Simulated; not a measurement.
Computed results, one entry a study.

## The stack of 2H-MoS2 under Nb2CCl2 MXene, upper layer turned by 180° between two gates

The cell holds 8 atoms: 2 S, 1 Mo, 2 Cl, 2 Nb and 1 C. Its edges and angles: a = 3.238 Å, b = 3.238 Å, c = 54.117 Å, α = 90.0°, β = 90.0°, γ = 120.0°. Regions: layer 1: 2H-MoS2, 3 atoms (2 S and 1 Mo); layer 2: Nb2CCl2 MXene, 5 atoms (2 Cl, 2 Nb and 1 C). Vacuum lies along c.

* method: plane-wave DFT, PBE-D3(BJ), built-in PAW (and 2 further levels or steps)
* program: unnamed code
* settings of one run: cutoff 420 eV, 30×30×1 k-mesh, Fermi-Dirac occupations, smearing width 0.02585 eV, 2 layers, stack of 2H-MoS2 under Nb2CCl2 MXene, upper layer turned by 180°, gates two, opposite, displacement field 0, distance from the layer to a gate 4.5 Å
* cost: 9 runs, 26 min in all on 4 threads of Arm Neoverse V1, shared host (the runs of this entry)
* notes: This run has no spin polarisation, although Mo can carry a moment. The program’s warnings: xc potential rough in thin density. The main runs have no spin polarisation; a magnetic state could lie lower and would change these results. Spin-orbit coupling is left out, which matters for the bands of elements this heavy. The MXene’s terminations sit over the metal atoms of its far layer; the site over carbon or nitrogen, which some compounds prefer, was not run.
* gap with uncharged gates: none
* electrostatic distance between the gates: 7.53 Å
* geometric distance between the gates: 20.9 Å
* gap at 3.62 V/nm: none

The stack has no gap, with or without a field of 3.6 V/nm. The layers screen the field: the voltage is that of a vacuum gap 13.4 Å narrower than the real distance.

[Hosts, paths, dates, database ids (printed as entryN), source tags and the programs' standing remarks are cut or masked in the printed files.]

[Maps of the electrostatic potential energy from the program leave out the sawtooth potential of an applied field or a dipole correction, so their vacuum need not be flat; planar profiles and work functions include it.]
